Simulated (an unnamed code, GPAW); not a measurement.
**LiTaO2 (model structure): optical spectrum from first principles**

Aim: the dielectric function of LiTaO2 (model structure), and the optical constants that follow from it. The cell was made here by substitution or stacking, whether or not such a phase is known. It was built so: All S replaced by O and V replaced by Ta in the P-3m1 structure of LiVS2. The cell is first relaxed with the unnamed code.

Program: GPAW 26.7.0. Level of theory: DFT, revPBE, plane-wave PAW (GPAW data sets), scalar-relativistic, RPA, optical limit. Results are calculated unless marked as measured.

### 1. Starting point

The structure is trigonal, space group P-3m1 (No. 164). The conventional cell has a = 3.002 Å, b = 3.002 Å, c = 5.452 Å, α = 90.00°, β = 90.00°, γ = 120.00°. Nearest to Ta lie 6 O at 2.16 Å. Nearest to O lie 3 Ta at 2.16 Å and 3 Li at 2.26 Å. Nearest to Li lie 6 O at 2.26 Å. All S replaced by O and V replaced by Ta in the P-3m1 structure of LiVS2. Farther neighbours and most contacts between anions are not listed.

### 2. Relaxation

Spectra hang on bond lengths, so the cell is first brought to its minimum.

This step: DFT, revPBE, plane-wave PAW, default files, scalar-relativistic, relaxation (unnamed code).

Input file input.yaml:

```yaml
crystal:
  lattice:
    - [3.00233978, 0.0, 0.0]
    - [-1.50116989, 2.60010252, 0.0]
    - [0.0, 0.0, 5.45178291]
  atoms:
    - { symbol: Ta, position: [0.0, 0.0, 0.0] }
    - { symbol: O, position: [0.66666667, 0.33333333, 0.765] }
    - { symbol: O, position: [0.33333333, 0.66666667, 0.235] }
    - { symbol: Li, position: [0.0, 0.0, 0.5] }
kpoints:
  mp_grid: { grid: [9, 9, 4] }
scf:
  occupations: { method: fermi_dirac, width: 0.05 }
hamiltonian:
  xc: revpbe
output:
  forces: true
  stress: true
relax:
  f_tol: 0.02
  max_steps: 50
  cell: {}
```

On the command line:

```bash
dft run input.yaml --threads 1 --pin off --max-ram 4096MiB --backend cpu --events-out ev --progress --plain --runs-dir out
```

Numbers of over 12 decimals in the logs are rounded to 6 here.

Log:

```text
Engine: dft, aarch64-unknown-linux-gnu
Pseudopotentials: kind: paw
Pseudopotential: Ta, paw, valence charge 13, recommended cutoff 420 eV (normal), Ta.paw
Pseudopotential: O, paw, valence charge 6, recommended cutoff 420 eV (normal), O.paw
Pseudopotential: Li, paw, valence charge 3, recommended cutoff 420 eV (normal), Li.paw
Functional definition: revPBE
  parameter kappa = 1.245
  parameter beta = 0.066725
  exchange = pbe_x(kappa = kappa, mu = beta*pi^2/3)
  correlation = pbe_c(beta = beta)
Crystal: 4 atoms, lattice volume = 42.559 Å³
Basis set: ecut = 420 eV, 823 PW (Γ), exchange–correlation on 48×48×80 points (8 copies of the dense FFT grid, shifted against one another)
Bands: 18, of which v1, the nominal top of the filled ones, is band 14 counted from 1 (13 counted from 0)
Symmetry: 12 space group operations
Space group: P-3m1 (ITA 164), of the structure as read, at distance tolerance 3.5e-5 Å
k-points: 43 of 324
Non-local potential: Ta, projectors of the file, l = 0: 3, l = 1: 2, l = 2: 2, l = 3: 1
Non-local potential: O, projectors of the file, l = 0: 2, l = 1: 2, l = 2: 1
Non-local potential: Li, projectors of the file, l = 0: 3, l = 1: 2, l = 2: 1
PAW form: soft (Blöchl's): semilocal exchange-correlation on the pseudo side does not see the compensation charge
PAW frozen core: Ta, regenerated for the run's functional, and the local potential with it (the file was generated under x = pbe(κ = 0.804, μ = 0.219515), c = pbe(β = 0.066725))
PAW frozen core: O, regenerated for the run's functional, and the local potential with it (the file was generated under x = pbe(κ = 0.804, μ = 0.219515), c = pbe(β = 0.066725))
PAW one-centre angular grid: Ta, 590 points (default); XC on 64 Gauss nodes
PAW one-centre angular grid: O, 110 points (default); XC on 64 Gauss nodes
PAW one-centre angular grid: Li, 110 points (default); XC on 64 Gauss nodes
Initial density: superposition of atomic densities (neutral atoms: chi_scale 0, normalization atom), corrected by the library's trained network
Initial wavefunctions: pseudopotential atomic-orbital guess
Functional: x = revpbe(κ = 1.245, μ = 0.219515), c = pbe(β = 0.066725)
SCF iter   1: F=—  HF=-11286.818600 eV  |F-HF|=—  |Δ(HF+E_count)|=         —  Δρ=6.62e-3  dr2=1.18e-2  ethr=1.77e-3  ⟨swp⟩=5.8  Hψ=3818  notcnv=0
preconditioner: auto → Kerker (q_TF=auto, 2.544 Å⁻¹)  [metal: Δε(μ)=0.045 eV  Ē_g=11.856 eV  σ=0.050 eV  W_gap=0.22  n_scr=10 (ndim 8)  ℏωp=24.1 eV  f_vac=0.009  D(μ)=1.50/eV (n_scr^D=10)]
SCF iter   2: F=—  HF=-11286.817534 eV  |F-HF|=—  |Δ(HF+E_count)|=   1.07e-3  Δρ=3.27e-3  dr2=2.48e-3  ethr=4.20e-5  ⟨swp⟩=1.5  Hψ=1195  notcnv=0
SCF iter   3: F=—  HF=-11286.817932 eV  |F-HF|=—  |Δ(HF+E_count)|=   3.98e-4  Δρ=1.26e-3  dr2=9.77e-4  ethr=8.85e-6  ⟨swp⟩=1.0  Hψ=774  notcnv=0
SCF iter   4: F=—  HF=-11286.818001 eV  |F-HF|=—  |Δ(HF+E_count)|=   6.95e-5  Δρ=4.47e-4  dr2=2.77e-4  ethr=3.49e-6  ⟨swp⟩=2.3  Hψ=1061  notcnv=0
SCF iter   5: F=—  HF=-11286.817991 eV  |F-HF|=—  |Δ(HF+E_count)|=   1.05e-5  Δρ=1.45e-4  dr2=1.62e-5  ethr=9.91e-7  ⟨swp⟩=2.0  Hψ=1067  notcnv=0
SCF iter   6: F=—  HF=-11286.817991 eV  |F-HF|=—  |Δ(HF+E_count)|=   1.31e-7  Δρ=3.85e-5  dr2=6.37e-7  ethr=5.80e-8  ⟨swp⟩=2.0  Hψ=1074  notcnv=0
SCF iter   7: F=-11286.817991 eV  HF=-11286.817991 eV  |F-HF|=1.87e-8  |Δ(HF+E_count)|=   2.51e-7  Δρ=7.40e-6  dr2=1.88e-8  ethr=3.57e-10  ⟨swp⟩=5.0  Hψ=2755  notcnv=0
SCF 1 converged in 7 iterations: F = -11286.817991 eV  dr2 = 1.88e-8
  greatest PAW one-centre occupation: 0.999 electrons in one spin orbital (limit 2), on the Li atom at site 3 (counted from 0), in its partial waves of l = 0
relax step   1: F+E_penalty+E_count = -11286.81799105 eV  Δ(F+E_penalty+E_count) = +0.000e0 eV  max|allowed force component| = 1.565e0 eV/Å  Δτ_max = 0.0000 Å  P = -0.701 GPa  Ω = 42.559 Å³  (7 SCF iters, dr2 threshold 1.00e-7 eV, accepted)
Crystal: 4 atoms, lattice volume = 40.715 Å³
Basis set: ecut = 420 eV, 799 PW (Γ), exchange–correlation on 48×48×80 points (8 copies of the dense FFT grid, shifted against one another)
Initial density: handed on by an earlier stage of this run
Initial wavefunctions: those handed on with the density
iter 1 solved again at ethr=5.02e-4 eV; its pass at ethr=3.10e-3 eV (dr2=1.40e-1 eV) is discarded
SCF iter   1: F=—  HF=-11287.236454 eV  |F-HF|=—  |Δ(HF+E_count)|=         —  Δρ=1.79e-2  dr2=1.40e-1  ethr=5.02e-4  ⟨swp⟩=1.0  Hψ=5248  notcnv=0
preconditioner: auto → Kerker (q_TF=auto, 2.563 Å⁻¹)  [metal: Δε(μ)=0.038 eV  Ē_g=11.524 eV  σ=0.050 eV  W_gap=0.19  n_scr=10 (ndim 8)  ℏωp=24.7 eV  f_vac=0.002  D(μ)=0.79/eV (n_scr^D=2)]
SCF iter   2: F=—  HF=-11287.212837 eV  |F-HF|=—  |Δ(HF+E_count)|=   2.36e-2  Δρ=9.22e-3  dr2=4.07e-2  ethr=5.02e-4  ⟨swp⟩=2.6  Hψ=1148  notcnv=0
SCF iter   3: F=—  HF=-11287.203951 eV  |F-HF|=—  |Δ(HF+E_count)|=   8.89e-3  Δρ=4.21e-3  dr2=1.20e-2  ethr=1.45e-4  ⟨swp⟩=3.0  Hψ=1453  notcnv=0
SCF iter   4: F=—  HF=-11287.201407 eV  |F-HF|=—  |Δ(HF+E_count)|=   2.54e-3  Δρ=1.02e-3  dr2=8.06e-4  ethr=4.30e-5  ⟨swp⟩=2.6  Hψ=1054  notcnv=0
SCF iter   5: F=—  HF=-11287.201304 eV  |F-HF|=—  |Δ(HF+E_count)|=   1.03e-4  Δρ=2.50e-4  dr2=6.43e-5  ethr=2.88e-6  ⟨swp⟩=2.5  Hψ=1142  notcnv=0
SCF iter   6: F=—  HF=-11287.201259 eV  |F-HF|=—  |Δ(HF+E_count)|=   4.48e-5  Δρ=8.60e-5  dr2=6.97e-6  ethr=2.30e-7  ⟨swp⟩=2.0  Hψ=1012  notcnv=0
SCF iter   7: F=—  HF=-11287.201259 eV  |F-HF|=—  |Δ(HF+E_count)|=   1.66e-7  Δρ=2.85e-5  dr2=4.21e-7  ethr=2.49e-8  ⟨swp⟩=2.0  Hψ=1062  notcnv=0
SCF iter   8: F=-11287.201259 eV  HF=-11287.201259 eV  |F-HF|=2.96e-8  |Δ(HF+E_count)|=   1.93e-7  Δρ=8.08e-6  dr2=3.10e-8  ethr=1.43e-9  ⟨swp⟩=4.0  Hψ=2640  notcnv=0
SCF 2 converged in 8 iterations: F = -11287.201259 eV  dr2 = 3.10e-8
relax step   2: F+E_penalty+E_count = -11287.20125913 eV  Δ(F+E_penalty+E_count) = -3.833e-1 eV  max|allowed force component| = 2.868e-2 eV/Å  Δτ_max = 0.0894 Å  P = -1.432 GPa  Ω = 40.715 Å³  energy of the carried Pulay correction = +6.273e-3 eV  (8 SCF iters, dr2 threshold 4.00e-7 eV, accepted)
Crystal: 4 atoms, lattice volume = 40.267 Å³
iter 1 solved again at ethr=3.48e-6 eV; its pass at ethr=3.10e-3 eV (dr2=9.75e-4 eV) is discarded
SCF iter   1: F=—  HF=-11287.211629 eV  |F-HF|=—  |Δ(HF+E_count)|=         —  Δρ=2.12e-3  dr2=1.05e-3  ethr=3.48e-6  ⟨swp⟩=2.0  Hψ=4967  notcnv=0
preconditioner: auto → Kerker (q_TF=auto, 2.568 Å⁻¹)  [metal: Δε(μ)=0.033 eV  Ē_g=11.675 eV  σ=0.050 eV  W_gap=0.16  n_scr=10 (ndim 8)  ℏωp=24.8 eV  f_vac=0.001  D(μ)=0.77/eV (n_scr^D=2)]
SCF iter   2: F=—  HF=-11287.211464 eV  |F-HF|=—  |Δ(HF+E_count)|=   1.65e-4  Δρ=1.17e-3  dr2=4.21e-4  ethr=3.48e-6  ⟨swp⟩=1.0  Hψ=775  notcnv=0
SCF iter   3: F=—  HF=-11287.211407 eV  |F-HF|=—  |Δ(HF+E_count)|=   5.78e-5  Δρ=3.04e-4  dr2=2.90e-5  ethr=1.50e-6  ⟨swp⟩=2.6  Hψ=1265  notcnv=0
SCF iter   4: F=—  HF=-11287.211371 eV  |F-HF|=—  |Δ(HF+E_count)|=   3.57e-5  Δρ=1.10e-4  dr2=8.87e-6  ethr=1.04e-7  ⟨swp⟩=2.0  Hψ=1093  notcnv=0
SCF iter   5: F=—  HF=-11287.211371 eV  |F-HF|=—  |Δ(HF+E_count)|=   1.51e-7  Δρ=3.43e-5  dr2=1.46e-6  ethr=3.17e-8  ⟨swp⟩=2.1  Hψ=906  notcnv=0
SCF iter   6: F=-11287.211371 eV  HF=-11287.211371 eV  |F-HF|=3.71e-8  |Δ(HF+E_count)|=   1.33e-7  Δρ=8.48e-6  dr2=7.68e-8  ethr=1.43e-9  ⟨swp⟩=4.9  Hψ=2730  notcnv=0
SCF 3 converged in 6 iterations: F = -11287.211371 eV  dr2 = 7.68e-8
relax step   3: F+E_penalty+E_count = -11287.21137057 eV  Δ(F+E_penalty+E_count) = -1.011e-2 eV  max|allowed force component| = 2.439e-2 eV/Å  Δτ_max = 0.0120 Å  P = -0.290 GPa  Ω = 40.267 Å³  energy of the carried Pulay correction = +7.839e-3 eV  (6 SCF iters, dr2 threshold 4.00e-7 eV, accepted)
[...]
relax step   4: F+E_penalty+E_count = -11287.21214014 eV  Δ(F+E_penalty+E_count) = -7.696e-4 eV  max|allowed force component| = 1.065e-2 eV/Å  Δτ_max = 0.0019 Å  P = +0.116 GPa  Ω = 40.149 Å³  energy of the carried Pulay correction = +8.256e-3 eV  (5 SCF iters, dr2 threshold 4.00e-7 eV, accepted)
[...]
relax step   5: F+E_penalty+E_count = -11287.21202933 eV  Δ(F+E_penalty+E_count) = +1.108e-4 eV  max|allowed force component| = 2.322e-3 eV/Å  Δτ_max = 0.0011 Å  P = +0.019 GPa  Ω = 40.188 Å³  energy of the carried Pulay correction = +8.118e-3 eV  (4 SCF iters, dr2 threshold 7.40e-8 eV, accepted)
[...]
relax step   6: F+E_penalty+E_count = -11287.20895462 eV  Δ(F+E_penalty+E_count) = +3.075e-3 eV  max|allowed force component| = 2.651e-3 eV/Å  Δτ_max = 0.0000 Å  P = -0.181 GPa  Ω = 40.188 Å³  stress off target by 3.34e-1 GPa  SCF on the basis re-selected at this cell (its energy is not comparable with the rows above)  (7 SCF iters)
[...]
relax step   7: F+E_penalty+E_count = -11287.20915990 eV  Δ(F+E_penalty+E_count) = -2.053e-4 eV  max|allowed force component| = 2.133e-3 eV/Å  Δτ_max = 0.0000 Å  P = +0.021 GPa  Ω = 40.148 Å³  energy of the carried Pulay correction = +1.381e-4 eV  (4 SCF iters, dr2 threshold 2.80e-7 eV, accepted)
iter 1 solved again at ethr=1.02e-7 eV; its pass at ethr=3.10e-3 eV (dr2=2.84e-5 eV) is discarded
SCF iter   1: F=—  HF=-11287.209068 eV  |F-HF|=—  |Δ(HF+E_count)|=         —  Δρ=2.04e-5  dr2=1.90e-7  ethr=1.02e-7  ⟨swp⟩=3.3  Hψ=5638  notcnv=0
preconditioner: auto → Kerker (q_TF=auto, 2.569 Å⁻¹)  [metal: Δε(μ)=0.127 eV  Ē_g=11.690 eV  σ=0.050 eV  W_gap=0.43  n_scr=10 (ndim 8)  ℏωp=24.9 eV  f_vac=0.002  D(μ)=0.76/eV (n_scr^D=2)]
SCF iter   2: F=—  HF=-11287.209018 eV  |F-HF|=—  |Δ(HF+E_count)|=   4.99e-5  Δρ=1.29e-5  dr2=1.57e-7  ethr=6.79e-10  ⟨swp⟩=2.0  Hψ=1333  notcnv=0
SCF iter   3: F=—  HF=-11287.209018 eV  |F-HF|=—  |Δ(HF+E_count)|=   1.50e-8  Δρ=4.54e-6  dr2=3.06e-8  ethr=5.59e-10  ⟨swp⟩=2.6  Hψ=1067  notcnv=0
SCF iter   4: F=—  HF=-11287.209018 eV  |F-HF|=—  |Δ(HF+E_count)|=  2.73e-11  Δρ=2.04e-6  dr2=2.51e-9  ethr=1.09e-10  ⟨swp⟩=2.0  Hψ=1047  notcnv=0
SCF iter   5: F=—  HF=-11287.209018 eV  |F-HF|=—  |Δ(HF+E_count)|=  1.82e-12  Δρ=1.28e-6  dr2=7.32e-10  ethr=8.95e-12  ⟨swp⟩=2.0  Hψ=1259  notcnv=0
SCF iter   6: F=—  HF=-11287.209018 eV  |F-HF|=—  |Δ(HF+E_count)|=  5.82e-11  Δρ=4.10e-7  dr2=6.62e-11  ethr=2.62e-12  ⟨swp⟩=2.0  Hψ=1072  notcnv=0
SCF iter   7: F=-11287.209018 eV  HF=-11287.209018 eV  |F-HF|=7.28e-12  |Δ(HF+E_count)|=  4.55e-11  Δρ=9.34e-8  dr2=4.01e-12  ethr=1.00e-12  ⟨swp⟩=4.5  Hψ=2476  notcnv=0
SCF 8 converged in 7 iterations: F = -11287.209018 eV  dr2 = 4.01e-12
relax step   8: F+E_penalty+E_count = -11287.20901792 eV  Δ(F+E_penalty+E_count) = +1.420e-4 eV  max|allowed force component| = 2.228e-3 eV/Å  Δτ_max = 0.0000 Å  P = +0.018 GPa  Ω = 40.148 Å³  stress off target by 2.62e-2 GPa  SCF on the basis re-selected at this cell (its energy is not comparable with the rows above)  (7 SCF iters)
basis re-selected at this cell: Δ(F+E_penalty+E_count) = +1.420e-4 eV, ΔP = -0.003 GPa vs the last step (what re-selecting the basis moved, of the pressure what is left beyond the Pulay correction that the steps carried, after the strain that the cell walked since its last selection, with what the two solves' SCF thresholds leave and, on support functions, any second-order correction that the steps lacked; it is no m [...]
SCF converged after 7 iterations
Free energy (F): -11287.209018 eV
Harris-Foulkes:  -11287.209018 eV  (|F-HF|=7.28e-12)
Internal energy: -11287.203142 eV  (E = F + TS)
E sigma→0 (E₀):  -11287.206080 eV
Entropy (-TS):   -0.005876 eV (-1.469 meV/atom)
Fermi energy:    13.206800 eV
--- Per-component energies (eV) ---
  E_band       = -217.677438
  E_kinetic    = 741.731663
  E_local      = -1578.218301  (includes V_loc(G=0)·N_el)
  E_nonlocal   = 75.450291
  E_hartree    = 573.913717
  E_xc         = -379.216158
  E_vxc        = -408.633097  (∫ρ·V_xc dr)
  E_paw        = -8744.980078  (= ΣΔE_a)
  E_vpaw       = -195.840384  (= ΣTr[D̂ρ^β])
  E_aug_tail   = 0.004912  (compensation charges beyond the density's cutoff)
  E_ewald      = -1975.838970
  E_core_change = -0.050218  (= ΣΔE_core)
  E_smearing   = -0.005876  (= −TS)
  E_closure    = 0.000000  (closes the sum)
  Σ components = -11287.209018   (vs F -11287.209018, Δ=0.00e0)
--- Forces (eV/Å), atoms counted from 1 ---
  atom   1  Ta    -0.00000000    -0.00000000     0.00000000
  atom   2  O     -0.00000000    -0.00000000    -0.00222849
  atom   3  O     -0.00000000     0.00000000     0.00222849
  atom   4  Li     0.00000000     0.00000000     0.00000000
  max |Σ_I F_I| component: 3.70e-17 eV/Å
--- Stress (GPa, compression-positive) ---
        0.026160       0.000000       0.000000
       -0.000000       0.026160      -0.000000
       -0.000000      -0.000000       0.001322
  P = ⅓ Tr σ = 0.0179 GPa (0.179 kbar)
--- Relaxed structure (6 steps of the walk, 6 accepted, 2 SCFs on fresh bases) ---
  F+E_penalty+E_count = -11287.20901792 eV   max|allowed force component| = 2.228e-3 eV/Å   (the final SCF, on the basis selected at the relaxed cell)
  cell:  # Å, volume = 40.1481 Å³
    - [2.869090, 0, -4.374126885224932e-18]
    - [-1.434545, 2.484704, 2.187063442612466e-18]
    - [-7.942735315684618e-18, 0, 5.631788]
  atoms:
    - { symbol: Ta, position: [0, 0, 0] }
    - { symbol: O, position: [0.666667, 0.333333, 0.746242] }
    - { symbol: O, position: [0.333333, 0.666667, 0.253758] }
    - { symbol: Li, position: [0, 0, 0.5] }
```

Elapsed: 11 s, on 1 thread of Arm Neoverse V2, shared host; peak memory 0.34 GiB.

Relaxation path:

| step | energy less that of the first step (eV) | largest force component (eV/Å) | pressure (GPa) | volume (Å³) |
| --- | --- | --- | --- | --- |
| 1 | 0.0000 | 1.5647 | -0.70 | 42.56 |
| 2 | -0.3833 | 0.0287 | -1.43 | 40.72 |
| 3 | -0.3934 | 0.0244 | -0.29 | 40.27 |
| 4 | -0.3941 | 0.0107 | 0.12 | 40.15 |
| 5 | -0.3940 | 0.0023 | 0.02 | 40.19 |
| 6* | -0.3910 | 0.0027 | -0.18 | 40.19 |
| 7 | -0.3912 | 0.0021 | 0.02 | 40.15 |
| 8* | -0.3910 | 0.0022 | 0.02 | 40.15 |

Relaxation steps marked * repeat the geometry before them on a plane-wave basis chosen anew for their cell, so energy and pressure can jump there.

The run keeps the 12 symmetry operations that it works with, so distortions that break them were not tested.

| conventional cell, symmetrised | before | after | change |
| --- | --- | --- | --- |
| a (Å) | 3.002 | 2.869 | -4.4 % |
| b (Å) | 3.002 | 2.869 | -4.4 % |
| c (Å) | 5.452 | 5.632 | +3.3 % |
| volume (Å³/atom) | 10.64 | 10.04 | -5.7 % |

The atoms that moved most (Å, as changes of fractional coordinates times the final cell):

| atom | dx | dy | dz | length |
| --- | --- | --- | --- | --- |
| O3 | 0.000 | 0.000 | 0.106 | 0.106 |
| O2 | 0.000 | 0.000 | -0.106 | 0.106 |

Final coordinates:

```
Ta O Li
1.0
     2.86909    0.00000    0.00000
    -1.43454    2.48470    0.00000
     0.00000    0.00000    5.63179
Ta O Li
1 2 1
Direct
  0.00000 0.00000 0.00000
  0.66667 0.33333 0.74624
  0.33333 0.66667 0.25376
  0.00000 0.00000 0.50000
```

The relaxation ends with a largest force component of 0.0022 eV/Å and a pressure of 0.02 GPa.

[end of part 1 of 3]

[Machine, clock and banner lines and Python warnings are left out of the logs.]

[Logs are printed without paths, hosts, clocks, repeated set-up lines and the standing remarks that a program may print on its own settings, such as how far it seeks lower states.]

[Hosts, paths, dates, database ids (printed as entryN), source tags and the programs' standing remarks are cut or masked in the printed files.]
